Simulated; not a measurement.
# Phonon-limited resistivity of AlCd in the L10 ordering, part 2 of 5

Each step names its level of theory.

So far. Step 2 (Relaxing cell and atoms): The largest force is now zero by symmetry and the largest stress component 0.042 GPa. Step 3 (Relaxing tightly for phonons): The largest force is now zero by symmetry and the largest stress component 0.0026 GPa, small enough for phonons.

The structure was built from a prototype and need not be the compound's stable phase.

### 4. Lattice stability: q 2×2×1, k 6×6×4

Level of this step: DFT PBE, scalar-relativistic, plane waves, PAW.

Couplings are defined for a stable lattice alone, so phonons come first.

Contents of input.yaml:

```yaml
crystal:
  lattice:
    - [3.0649576125, 0.0, 0.0]
    - [0.0, 3.0649576125, 0.0]
    - [0.0, 0.0, 4.2731901178]
  atoms:
    - { symbol: Al, position: [0.0, 0.0, 0.0] }
    - { symbol: Cd, position: [0.5, 0.5, 0.5] }
kpoints:
  mp_grid: { grid: [6, 6, 4] }
hamiltonian:
  xc: pbe
scf:
  occupations: { method: methfessel_paxton, width: 0.2 }
output:
  eigenvalues: true
phonons:
  method: dfpt
  qmesh: [2, 2, 1]
  temperatures: { t_max: 1000, t_step: 50 }
  qpath:
    path:
      - [[0.0, 0.0, 0.0], [0.0, 0.5, 0.0], [0.5, 0.5, 0.0], [0.0, 0.0, 0.0], [0.0, 0.0, 0.5], [0.0, 0.5, 0.5], [0.5, 0.5, 0.5], [0.0, 0.0, 0.5]]
      - [[0.0, 0.5, 0.0], [0.0, 0.5, 0.5]]
      - [[0.5, 0.5, 0.0], [0.5, 0.5, 0.5]]
    npoints: 10
```

The run is started by

```bash
dft run input.yaml --threads 4 --pin off --max-ram 8192MiB --backend cpu --events-out ev --progress --plain --runs-dir out
```

Numbers of over 12 decimals in the logs are rounded to 6 here.

The log of the run:

```text
[...]
Crystal: 2 atoms, lattice volume = 40.142 Å³
Basis set: ecut = 420 eV, 783 PW (Γ), exchange–correlation on 48×48×60 points (8 copies of the dense FFT grid, shifted against one another)
Bands: 16, of which v1, the nominal top of the filled ones, is band 12 counted from 1 (11 counted from 0)
Symmetry: 16 space group operations
k-points: 30 of 144
[...]
SCF iter   1: F=—  HF=-8791.621333 eV  |F-HF|=—  |Δ(HF+E_count)|=         —  Δρ=1.60e-3  dr2=1.24e-3  ethr=1.77e-3  ⟨swp⟩=4.6  Hψ=2108  notcnv=0
[...]
SCF iter   7: F=-8791.621615 eV  HF=-8791.621615 eV  |F-HF|=3.64e-12  |Δ(HF+E_count)|=  2.07e-10  S|Δr|=    0.00e0  Δρ=1.67e-7  dr2=4.42e-12  ethr=1.00e-12  ⟨swp⟩=4.9  Hψ=2207  notcnv=0
SCF 1 converged in 7 iterations: F = -8791.621615 eV  dr2 = 4.42e-12
[...]
phonons: the bands overlap, so this run is a metal and interpolates without the dipole-dipole term. If the crystal is really an insulator or semiconductor, its LO-TO splitting is missing
NSCF: frozen V_eff on 30 k-points
[...]
DFPT response loops at q = (0, 0, 0) (fractional): preconditioner auto → Kerker (q_TF=auto, 2.486 Å⁻¹) (partly filled bands, converged f_vac=0.000); β = 1.00, the filter's whole step (`scf.mixing.beta` (0.50) is not read by the response loops under this deck's `scf.mixing.preconditioner`; to damp them name `kerker` or `kerker_dos`, under which they read `scf.mixing.beta`, and type it under 1.00, their step now; both keys bind the ground state too); Broyden in place of MSR1
[...]
SCF converged after 7 iterations
Stability not checked: this state was not tested for a lower state beside it, because cold or Methfessel-Paxton smearing, or corrected tetrahedra, fill the levels in a way that the test cannot read (fill_not_monotonic; see scf.lower_state_search)
Free energy (F): -8791.621615 eV
[...]
Internal energy: -8791.619494 eV  (E = F + TS)
E sigma→0 (E₀):  -8791.621084 eV
Entropy (-TS):   -0.002121 eV (-1.061 meV/atom)
Fermi energy:    11.103080 eV
[...]
--- Band table (eV; the first three rows and the last of 30) ---
  k-point 0: bands = [... 8 lower, 2.3487, 2.5551, 9.3442, 11.2639, 16.4710, 16.4710, 17.9486, 20.0745]
  k-point 1: bands = [... 8 lower, 2.3334, 2.5560, 6.4526, 14.9986, 17.0587, 17.0587, 17.8904, 20.2361]
  k-point 2: bands = [... 8 lower, 2.5568, 3.3343, 4.0547, 17.8309, 18.3099, 18.3099, 19.3097, 19.4620]
  k-point 29: bands = [... 8 lower, 2.9044, 10.8798, 11.5189, 11.5189, 11.8659, 11.8659, 12.3346, 13.6604]
--- Phonons (Γ-DFPT): 4 representative perturbations + reference (Σ response iterations 14) ---
  ASR residual: 9.365e-5 → 0.000e0 eV/Å²; symmetrization residual: 8.917e-6 eV/Å²
  ASR residual per site (eV/Å²): 2.17e-5 9.36e-5
  Γ frequencies (cm⁻¹): 0.00 0.00 0.00 94.50 94.50 203.19
--- Phonons (arbitrary-q DFPT): 3 irreducible q on the 2×2×1 mesh ---
  q = [0.0000, 0.0000, 0.0000] (star 1, of the zone-centre solve; hermiticity 5.40e-6, symmetrization 5.49e-13): -0.00 0.00 0.00 94.50 94.50 203.19
  q = [0.0000, -0.5000, 0.0000] (star 2, 6 solved perturbations on 48 of 144 k-point pairs; hermiticity 5.92e-13, symmetrization 6.09e-14): 48.60 82.37 117.01 126.67 185.53 195.56
  q = [-0.5000, -0.5000, 0.0000] (star 1, 4 solved perturbations in 156 linear systems a pass and spin channel, the states on 48 of 144 k-point pairs; hermiticity 3.16e-6, symmetrization 3.33e-12): 54.97 55.36 55.36 176.17 176.38 176.38
  sum rule: each row above includes the acoustic sum rule's correction from the zone centre's row sums; it moved no ω² by more than (0.48 cm⁻¹)²
  mesh force constants: q→R imaginary residual 2.07e-47; ASR residual 9.365e-5 → 0.000e0 eV/Å²; symmetrization residual 1.332e-15 eV/Å²
  interpolated dispersion: 93 rows × 6 modes
  density of states and harmonic sums: on the 20×20×15 q-mesh, interpolated from the force constants of a 2×2×1 supercell (no non-analytic term)
  largest difference from the sums on the solved wave vectors: F 1.44e-1 eV, S 2.08e-4 and C_V 6.46e-5 eV/K
  zero-point energy: 0.043308 eV/cell   skipped modes (ω ≤ 0): 3   left out of the sums: 8.33e-5 of the cell's modes: C_V's classical limit lies that fraction below 3 k_B per atom; for a crystal, a wire or a layer, F and S can be off by more, and a phonons.interpolated_qmesh denser along its periods is the remedy for the sampling
```

The job ended after 9.2 s (4 threads of Arm Neoverse V2, shared host; peak memory 0.45 GiB).

Numbers from this step:

* zero point energy: 0.04331 eV/cell
* share of imaginary modes in the plain interpolation between solved wavevectors: 0
* highest frequency, solved or plainly interpolated: 203.2 cm⁻¹
* Debye temperature (second moment): 235 K

Solved on the 2×2×1 mesh alone; all other wavevectors are interpolated, and an axis with one point has no dispersion of its own. The phonon branches at the labelled points (cm⁻¹):

```tsv
point	branch 1	branch 2	branch 3	branch 4	branch 5	branch 6
Γ	0	0	0	94	94	203
halfway	37	57	92	106	146	200
X	49	82	117	127	186	196
halfway	63	70	80	160	178	186
M	55	55	55	176	176	176
halfway	60	63	80	145	154	193
Γ	0	0	0	94	94	203
halfway	28	28	59	90	90	194
Z	42	42	85	85	89	182
halfway	45	86	94	102	144	189
R	49	82	117	127	186	196
halfway	70	88	121	132	166	186
A	55	115	115	145	145	176
halfway	78	91	91	138	138	188
Z	42	42	85	85	89	182
jump to X	49	82	117	127	186	196
halfway	49	82	117	127	186	196
R	49	82	117	127	186	196
jump to M	55	55	55	176	176	176
halfway	55	82	82	166	166	176
A	55	115	115	145	145	176
```

The phonon branches as a text plot (rows in cm⁻¹):

```
    199 |*******          ******        **              *****
    190 |       **       *      **   ***  **       ***
    182 |     *******  **         ***  **** **   **   *******
    174 |    *    *******                  *  ***            ****
    165 |               *                                     *
    157 |   *    **      *            *     **                 *
    148 |                *                    *****             *
    140 |       *         *                 **     *
    131 |  *              *          *     *        *
    123 |     **           *           ******           *****
    114 |    ***           **       *  ***   ****    *  *****   *
    106 | ***   *           *         *      *   *
     97 |**                  **      *      *     *   *        *
     89 |        *             ********            * ***
     80 |  *  *** *      **      *   * *****       **   *****
     72 |    *   **     *  *        *      *      *  *        *
     64 |   *    ****  ***      *           **   *           *
     55 |       *   ***   * *            **   ***     *      ****
     47 |  * ***           *       ******              ******
     38 | * *                  * ***
     30 |  *                **  *
     21 |**                  * *
     13 |*                   *
      4 |                     *
         Γ     X     M        Γ   Z     R      A       Z|X R|M  A
```

Lowest modes at the softest wavevector of the mesh. Modes at q = (0.500, 0.000, 0.000), with each element's share of the kinetic energy:

```tsv
mode	frequency (cm⁻¹)	Al %	Cd %
1	48.6	0	100
2	82.4	0	100
3	117.0	100	0
4	126.7	0	100
5	185.5	100	0
6	195.6	100	0
```

Displacements in mode 1 (48.6 cm⁻¹), the largest set to 1, in the home cell:
```
Al1 0.00 0.00 0.00
Cd2 0.00 1.00 0.00
```

Displacements in mode 5 (185.5 cm⁻¹), the largest set to 1, in the home cell:
```
Al1 1.00 0.00 0.00
Cd2 0.00 0.00 0.00
```

Among the solved wavevectors the lowest mode, translations apart, is 48.6 cm⁻¹, so these are real on this k mesh.

(Continued in part 3 of 5.)

[Logs are printed without paths, hosts, clocks, repeated set-up lines and the standing remarks that a program may print on its own settings, such as how far it seeks lower states.]

[Hosts, paths, dates, database ids (printed as entryN), source tags and the programs' standing remarks are cut or masked in the printed files.]
